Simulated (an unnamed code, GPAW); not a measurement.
## 1T-PtSeTe under Ga2SeTe, AA': converging a work function

Aim: the settings at which the work function of 1T-PtSeTe under Ga2SeTe, AA' stops moving. Where a layer proves gapped, the work function hangs on where the smearing puts the Fermi level, and the band edges take its place.

Method: unnamed-code plane waves; layer without images along its normal, relaxation of atoms and in-plane cell, with D3(BJ) dispersion, in the first sound run; inputs show where later runs differ, in GPAW 26.7.0 and the unnamed code.

This is a report of a sequence of runs, with most program output left out.

## Step 1: The starting structure

The cell holds 7 atoms: 2 Te, 1 Pt, 2 Se and 2 Ga. Cell: a = 3.924 Å, b = 3.924 Å, c = 24.147 Å, α = 90.0°, β = 90.0°, γ = 120.0°. Regions: layer 1: 1T-PtSeTe, 3 atoms (1 Te, 1 Pt and 1 Se); layer 2: Ga2SeTe, 4 atoms (1 Te, 2 Ga and 1 Se). Vacuum lies along c.

## Step 2: Relaxation

The atoms are relaxed first, since the surface dipole, and with it the work function, follows the positions of the outer layers.

input.yaml

```yaml
crystal:
  lattice:
    - [3.9237, 0.0, 0.0]
    - [-1.96185, 3.3980238768, 0.0]
    - [0.0, 0.0, 24.1466747519]
  atoms:
    - { symbol: Te, position: [0.6666666667, 0.3333333333, 0.2898949885] }
    - { symbol: Pt, position: [0.0, 0.0, 0.3462889734] }
    - { symbol: Se, position: [0.3333333333, 0.6666666667, 0.3864849126] }
    - { symbol: Te, position: [0.0, 0.0, 0.5190083359] }
    - { symbol: Ga, position: [0.3333333333, 0.6666666667, 0.5727401419] }
    - { symbol: Ga, position: [0.3333333333, 0.6666666667, 0.6737892521] }
    - { symbol: Se, position: [0.0, 0.0, 0.7101050115] }
  periodic: [true, true, false]
kpoints:
  mp_grid: { grid: [9, 9, 1] }
hamiltonian:
  xc: pbe
  dispersion: d3bj
scf:
  occupations: { method: fermi_dirac, width: 0.05 }
relax:
  f_tol: 0.01
  max_steps: 90
  cell: {}
```

Run with:

```sh
$ dft run input.yaml --threads 4 --pin off --max-ram 8192MiB --backend cpu --events-out ev --progress --plain --runs-dir out
```

The job ended after 1.9 min (4 threads of Arm Neoverse V1, shared host; peak memory 1.3 GiB).

Relaxation path:

```csv
step,energy less that of the first step (eV),largest force component (eV/Å),volume (Å³)
1,0.0000,2.7582,587.89
2,-0.5371,0.5885,590.83
3,-0.5870,0.1523,580.52
4,-0.5878,0.0497,577.34
5,-0.5896,0.0241,577.87
6,-0.5896,0.0138,577.80
7,-0.5897,0.0002,577.86
8*,-0.5890,0.0003,577.86
```

Relaxation steps marked * repeat the geometry before them on a plane-wave basis chosen anew for their cell, so energy and pressure can jump there.

The run keeps the 6 symmetry operations that it works with, so distortions that break them were not tested.

```csv
cell as run,before,after,change
a (Å),3.924,3.890,-0.9 %
b (Å),3.924,3.890,-0.9 %
```

The atoms that moved most (Å, along periodic axes as changes of fractional coordinates times the final cell, across vacuum about the mean position):

```csv
atom,dx,dy,dz,length
Se7,0.000,0.000,0.267,0.267
Te1,0.000,0.000,-0.212,0.212
Pt2,0.000,0.000,-0.169,0.169
Se3,0.000,0.000,0.138,0.138
Te4,0.000,0.000,-0.058,0.058
Ga6,0.000,0.000,0.018,0.018
Ga5,0.000,0.000,0.015,0.015
```

This step gave:

```
free energy         : -44992.1808 eV
smearing term TS    : 7.53e-4 eV
gap by band count   : 0.4594 eV
symmetry operations : 6
```

The relaxation lowered the energy of the cell by 0.589 eV.

## Step 3: Plane waves, PBE

With the geometry fixed, the planar mean of the potential gives the vacuum level on each side.

This step: GPAW, PAW setups; slab in vacuum (GPAW 26.7.0).

The cell differs from the one that the last finished run ended in (c 44.093 → 24.625 Å).

run.py

```python
import json
import numpy as np
from ase import Atoms
from gpaw import GPAW, PW

slab = Atoms(
    ['Te', 'Pt', 'Se', 'Te', 'Ga', 'Ga', 'Se'],
    positions=[
        [1.94504, 1.12297, 7.00000],
        [0.00000, -0.00000, 8.40468],
        [-0.00000, 2.24594, 9.68241],
        [0.00000, -0.00000, 12.68595],
        [-0.00000, 2.24594, 14.05673],
        [-0.00000, 2.24594, 16.49982],
        [0.00000, -0.00000, 17.62524]],
    cell=[[3.89008, -0.0, 0.0], [-1.94504, 3.36891, 0.0], [0.0, 0.0, 24.6252]],
    pbc=[True, True, False])

slab.calc = GPAW(mode=PW(400), xc='PBE', kpts={'size': (9, 9, 1), 'gamma': True},
                 occupations={'name': 'fermi-dirac', 'width': 0.05}, nbands='140%',
                 convergence={'density': 1e-05}, maxiter=200,
                 poissonsolver={'dipolelayer': 'xy'},
                 symmetry={'tolerance': 1e-3}, txt='slab.txt')
result = {}
energy = slab.get_potential_energy()
fermi = slab.calc.get_fermi_level()
v = slab.calc.get_electrostatic_potential().mean((0, 1)) - fermi
n = slab.calc.get_pseudo_density().mean((0, 1))
L = slab.cell[2, 2]
z = np.arange(len(v)) * L / len(v)
low, high = slab.positions[:, 2].min(), slab.positions[:, 2].max()
below, above = np.interp([low - 4.8, high + 4.8], z, v)
slopes = [np.interp(x, z, np.gradient(v, z)) for x in (low - 4.8, high + 4.8)]
eps = np.array([[slab.calc.get_eigenvalues(k, s) for k in range(len(slab.calc.get_ibz_k_points()))]
                for s in range(slab.calc.get_number_of_spins())]) - fermi
top, bottom = eps[eps < 0].max(), eps[eps > 0].min()
dipole = slab.get_dipole_moment()[2]
print(f'energy {energy:.4f} eV, Fermi level {fermi:.4f} eV, dipole {dipole:.5f} e A')
print(f'potential 4.8 A off the faces, from the Fermi level: lower {below:.4f} eV, upper {above:.4f} eV')
print(f'slope of the potential there: lower {slopes[0]:.5f}, upper {slopes[1]:.5f} eV/A')
print(f'nearest levels on the mesh: {top:.4f} and {bottom:.4f} eV')
print('magnetic moment', round(slab.get_magnetic_moment(), 3))
result.update(energy=energy, fermi=fermi, dipole=dipole, below=below, above=above, slopes=slopes, edges=[top, bottom],
              z=z.tolist(), v=v.tolist(), n=n.tolist(), positions=slab.positions.tolist(),
              forces=slab.get_forces(apply_constraint=False).tolist(), moments=slab.get_magnetic_moments().tolist())
json.dump(result, open('result.json', 'w'))
```

Run with:

```sh
$ OMP_NUM_THREADS=1 OPENBLAS_NUM_THREADS=1 python run.py
```

Numbers from this step:

| Property | Result |
| --- | --- |
| dipole along the normal | -0.05908 e·Å |
| levels nearest the Fermi level on the mesh | -0.2410, 0.2083 eV from the Fermi level |
| upper work function | 4.944 eV |
| lower work function | 4.140 eV |
| upper ionisation energy | 5.185 eV |

The electrostatic potential energy of an electron (without an applied field's), less the Fermi level, planar mean oscillates, so the rows of the table below give means over windows of 1 Å about each position, cut where the curve ends. Its maxima inside the range that stand out by 2 % of the span (Å: eV): 7.7: -8.20, 9.0: -7.60, 11.1: 3.48, 13.5: -6.53, 15.3: 2.08, 16.9: -7.90. Its minima: 7.0: -17.4, 8.4: -13.7, 9.6: -14.5, 12.7: -17.0, 14.1: -8.76, 16.5: -9.12, 17.6: -14.9.

The electrostatic potential energy of an electron (without an applied field's), less the Fermi level, planar mean by z; means over each step:

```csv
z (Å),"electrostatic potential energy of an electron (without an applied field's), less the Fermi level, planar mean (eV)"
0,4.29
1,4.14
2,4.14
3,4.14
4,4.12
5,3.82
6,-0.315
7,-13.9
8,-10.7
9,-9.91
10,-7.73
11,2.90
12,-4.24
13,-12.4
14,-7.23
15,0.586
16,-3.32
17,-9.61
18,-7.10
19,3.92
20,4.89
21,4.94
22,4.94
23,4.94
24,4.91
```

The pseudo valence density, planar mean oscillates, so the rows of the table below give means over windows of 1 Å about each position, cut where the curve ends. Its maxima inside the range that stand out by 2 % of the span (Å: e/Å³): 6.6: 0.243, 8.4: 1.31, 10.1: 0.289, 12.1: 0.248, 13.3: 0.350, 14.6: 0.146, 16.0: 0.147, 17.2: 0.388, 18.1: 0.288. Its minima: 7.0: 0.107, 9.6: 0.199, 11.1: 0.0591, 12.7: 0.111, 14.2: 0.0438, 15.2: 0.0956, 16.4: 0.0538, 17.6: 0.183.

Table of pseudo valence density, planar mean by z; means over each step:

z (Å), pseudo valence density, planar mean (e/Å³) and a bar:
```
        3       0.00 
        4       0.00 
        5       0.01 
        6       0.13 #####
        7       0.22 ########
        8       0.82 ##############################
        9       0.66 ########################
       10       0.24 #########
       11       0.08 ###
       12       0.19 #######
       13       0.24 #########
       14       0.14 #####
       15       0.11 ####
       16       0.11 ####
       17       0.27 ##########
       18       0.23 ########
       19       0.05 ##
       20       0.00 
       21       0.00 
       22       0.00
```

Force by atom:

```csv
atom,x (eV/Å),y (eV/Å),z (eV/Å),size
Te1,0.000,0.000,-0.042,0.042
Pt2,0.000,0.000,-0.146,0.146
Se3,0.000,0.000,-0.017,0.017
Te4,0.000,0.000,0.001,0.001
Ga5,0.000,0.000,-0.016,0.016
Ga6,0.000,0.000,0.057,0.057
Se7,0.000,0.000,0.162,0.162
```

The layer is gapped, so the Fermi level lies somewhere inside the gap, set by smearing and numerics, and these work functions are no property of the material; the band edges below the vacuum level are. The potential is flat to 4.1e-4 eV/Å where it is read, so the vacuum is wide enough. The geometry is the other program's minimum (found with a dispersion term); here the largest force on a free atom is 0.16 eV/Å.

## Step 4: Cutoff 200

The cutoff limits how sharply the smooth valence waves can vary, which tells mostly near the atoms.

Edit run.py of step 3 so:

```diff
@@ -18,3 +18,3 @@
 
-slab.calc = GPAW(mode=PW(400), xc='PBE', kpts={'size': (9, 9, 1), 'gamma': True},
+slab.calc = GPAW(mode=PW(200), xc='PBE', kpts={'size': (9, 9, 1), 'gamma': True},
                  occupations={'name': 'fermi-dirac', 'width': 0.05}, nbands='140%',
```

The run finished. A setting was moved off its sound value on purpose, so it serves as a test and not as the result.

The fault put into the input: a cutoff under that of the base run: the energy of the cell lies 1.3 eV from the base value, and the gap on the mesh is 0.474 eV against 0.449 (ecut = 200).

Side by side:

```csv
quantity,this run,sound run,difference
dipole along the normal (e·Å),-0.060568,-0.059080,-0.00149
upper work function (eV),4.9468,4.9443,0.00251
lower work function (eV),4.1115,4.1397,-0.0283
upper ionisation energy (eV),5.2004,5.1853,0.0151
```

## Step 5: Cutoff 300

Edit run.py of step 4 so:

```diff
@@ -18,3 +18,3 @@
 
-slab.calc = GPAW(mode=PW(200), xc='PBE', kpts={'size': (9, 9, 1), 'gamma': True},
+slab.calc = GPAW(mode=PW(300), xc='PBE', kpts={'size': (9, 9, 1), 'gamma': True},
                  occupations={'name': 'fermi-dirac', 'width': 0.05}, nbands='140%',
```

The run finished. A setting was moved off its sound value on purpose, so it serves as a test and not as the result.

The fault put into the input: a cutoff under that of the base run: the energy of the cell lies 0.37 eV from the base value, and the gap on the mesh is 0.454 eV against 0.449 (ecut = 300).

Side by side:

```csv
quantity,this run,sound run,difference
dipole along the normal (e·Å),-0.059922,-0.059080,-8.4e-4
upper work function (eV),4.9447,4.9443,3.4e-4
lower work function (eV),4.1333,4.1397,-0.00640
upper ionisation energy (eV),5.1878,5.1853,0.00253
```

## Step 6: Cutoff 700: ecut = 700

Edit run.py of step 5 so:

```diff
@@ -18,3 +18,3 @@
 
-slab.calc = GPAW(mode=PW(300), xc='PBE', kpts={'size': (9, 9, 1), 'gamma': True},
+slab.calc = GPAW(mode=PW(700), xc='PBE', kpts={'size': (9, 9, 1), 'gamma': True},
                  occupations={'name': 'fermi-dirac', 'width': 0.05}, nbands='140%',
```

This step gave:

| Property | Result |
| --- | --- |
| dipole along the normal | -0.05888 e·Å |
| levels nearest the Fermi level on the mesh | -0.2412, 0.2086 eV from the Fermi level |
| upper work function | 4.942 eV |
| lower work function | 4.141 eV |
| upper ionisation energy | 5.184 eV |

The electrostatic potential energy of an electron (without an applied field's), less the Fermi level, planar mean oscillates, so the rows of the table below give means over windows of 1 Å about each position, cut where the curve ends. Its maxima inside the range that stand out by 2 % of the span (Å: eV): 7.8: -8.16, 9.1: -7.53, 11.1: 3.48, 13.5: -6.53, 15.2: 2.07, 16.9: -7.90. Its minima: 7.0: -17.5, 8.4: -13.7, 9.7: -14.5, 12.7: -17.0, 14.0: -8.82, 16.6: -9.12, 17.6: -15.1.

Electrostatic potential energy of an electron (without an applied field's), less the Fermi level, planar mean against z; means over each step:

```csv
z (Å),"electrostatic potential energy of an electron (without an applied field's), less the Fermi level, planar mean (eV)"
0,4.29
1,4.14
2,4.14
3,4.14
4,4.12
5,3.82
6,-0.292
7,-13.9
8,-10.7
9,-9.91
10,-7.74
11,2.89
12,-4.24
13,-12.3
14,-7.23
15,0.593
16,-3.32
17,-9.59
18,-7.10
19,3.92
20,4.89
21,4.94
22,4.94
23,4.94
24,4.91
```

The pseudo valence density, planar mean oscillates, so the rows of the table below give means over windows of 1 Å about each position, cut where the curve ends. Its maxima inside the range that stand out by 2 % of the span (Å: e/Å³): 6.5: 0.248, 8.5: 1.29, 10.0: 0.283, 12.2: 0.253, 13.2: 0.348, 14.6: 0.146, 16.0: 0.147, 17.2: 0.388, 18.0: 0.292. Its minima: 6.9: 0.110, 9.7: 0.186, 11.1: 0.0591, 12.6: 0.108, 14.2: 0.0438, 15.2: 0.0945, 16.5: 0.0548, 17.7: 0.189.

Pseudo valence density, planar mean against z; means over each step:

```csv
z (Å),"pseudo valence density, planar mean (e/Å³)"
3,6.6e-5
4,8.9e-4
5,0.0130
6,0.135
7,0.214
8,0.822
9,0.661
10,0.236
11,0.0840
12,0.186
13,0.241
14,0.138
15,0.114
16,0.112
17,0.273
18,0.229
19,0.0477
20,0.00264
21,1.5e-4
22,8.8e-6
```

Force by atom:

```csv
atom,x (eV/Å),y (eV/Å),z (eV/Å),size
Te1,0.000,0.000,-0.040,0.040
Pt2,0.000,0.000,-0.145,0.145
Se3,0.000,0.000,-0.018,0.018
Te4,0.000,0.000,0.002,0.002
Ga5,0.000,0.000,-0.018,0.018
Ga6,0.000,0.000,0.057,0.057
Se7,0.000,0.000,0.162,0.162
```

The highest filled level lies 0.241 eV under the Fermi level, so the ionisation energy from the upper face is 4.942 + 0.241 = 5.184 eV, against 5.185 eV in the base run.

## Step 7: K mesh 3×3

The mesh in the plane samples the bands: a metal's Fermi level needs it dense, and band edges must lie on it.

Edit run.py of step 6 so:

```diff
@@ -18,3 +18,3 @@
 
-slab.calc = GPAW(mode=PW(700), xc='PBE', kpts={'size': (9, 9, 1), 'gamma': True},
+slab.calc = GPAW(mode=PW(400), xc='PBE', kpts={'size': (3, 3, 1), 'gamma': True},
                  occupations={'name': 'fermi-dirac', 'width': 0.05}, nbands='140%',
```

The run finished with changed settings (kpts = [3, 3]); it serves as a test.

The two runs compared:

```csv
quantity,this run,sound run,difference
dipole along the normal (e·Å),-0.079254,-0.059080,-0.0202
upper work function (eV),5.0946,4.9443,0.150
lower work function (eV),4.0115,4.1397,-0.128
upper ionisation energy (eV),5.3153,5.1853,0.130
```

The two runs differ clearly in the dipole along the normal: -0.0793 e·Å against -0.0591 e·Å.

## Step 8: K mesh 5×5

Edit run.py of step 7 so:

```diff
@@ -18,3 +18,3 @@
 
-slab.calc = GPAW(mode=PW(400), xc='PBE', kpts={'size': (3, 3, 1), 'gamma': True},
+slab.calc = GPAW(mode=PW(400), xc='PBE', kpts={'size': (5, 5, 1), 'gamma': True},
                  occupations={'name': 'fermi-dirac', 'width': 0.05}, nbands='140%',
```

The run finished with changed settings (kpts = [5, 5]); it serves as a test.

The two runs compared:

```csv
quantity,this run,sound run,difference
dipole along the normal (e·Å),-0.051225,-0.059080,0.00785
upper work function (eV),4.8904,4.9443,-0.0540
lower work function (eV),4.1942,4.1397,0.0545
upper ionisation energy (eV),5.2777,5.1853,0.0924
```

The two runs differ clearly in the dipole along the normal: -0.0512 e·Å against -0.0591 e·Å.

## Step 9: K mesh 14×14: kpts = [14, 14]

Edit run.py of step 8 so:

```diff
@@ -18,3 +18,3 @@
 
-slab.calc = GPAW(mode=PW(400), xc='PBE', kpts={'size': (5, 5, 1), 'gamma': True},
+slab.calc = GPAW(mode=PW(400), xc='PBE', kpts={'size': (14, 14, 1), 'gamma': True},
                  occupations={'name': 'fermi-dirac', 'width': 0.05}, nbands='140%',
```

This step gave:

| Quantity | Value |
| --- | --- |
| dipole along the normal | -0.05930 e·Å |
| levels nearest the Fermi level on the mesh | -0.2210, 0.2302 eV from the Fermi level |
| upper work function | 4.954 eV |
| lower work function | 4.147 eV |
| upper ionisation energy | 5.175 eV |

The electrostatic potential energy of an electron (without an applied field's), less the Fermi level, planar mean oscillates, so the rows of the table below give means over windows of 1 Å about each position, cut where the curve ends. Its maxima inside the range that stand out by 2 % of the span (Å: eV): 7.7: -8.20, 9.0: -7.59, 11.1: 3.49, 13.5: -6.52, 15.3: 2.09, 16.9: -7.89. Its minima: 7.0: -17.4, 8.4: -13.7, 9.6: -14.5, 12.7: -17.0, 14.1: -8.75, 16.5: -9.11, 17.6: -14.9.

Table of electrostatic potential energy of an electron (without an applied field's), less the Fermi level, planar mean by z; means over each step:

```csv
z (Å),"electrostatic potential energy of an electron (without an applied field's), less the Fermi level, planar mean (eV)"
0,4.30
1,4.15
2,4.15
3,4.15
4,4.12
5,3.82
6,-0.309
7,-13.9
8,-10.7
9,-9.91
10,-7.72
11,2.91
12,-4.24
13,-12.3
14,-7.22
15,0.596
16,-3.31
17,-9.60
18,-7.09
19,3.93
20,4.90
21,4.95
22,4.95
23,4.95
24,4.92
```

The highest filled level lies 0.221 eV under the Fermi level, so the ionisation energy from the upper face is 4.954 + 0.221 = 5.175 eV, against 5.185 eV in the base run.

[end of part 1 of 2]

[Logs are printed without paths, hosts, clocks, repeated set-up lines and the standing remarks that a program may print on its own settings, such as how far it seeks lower states.]

[Hosts, paths, dates, database ids (printed as entryN), source tags and the programs' standing remarks are cut or masked in the printed files.]
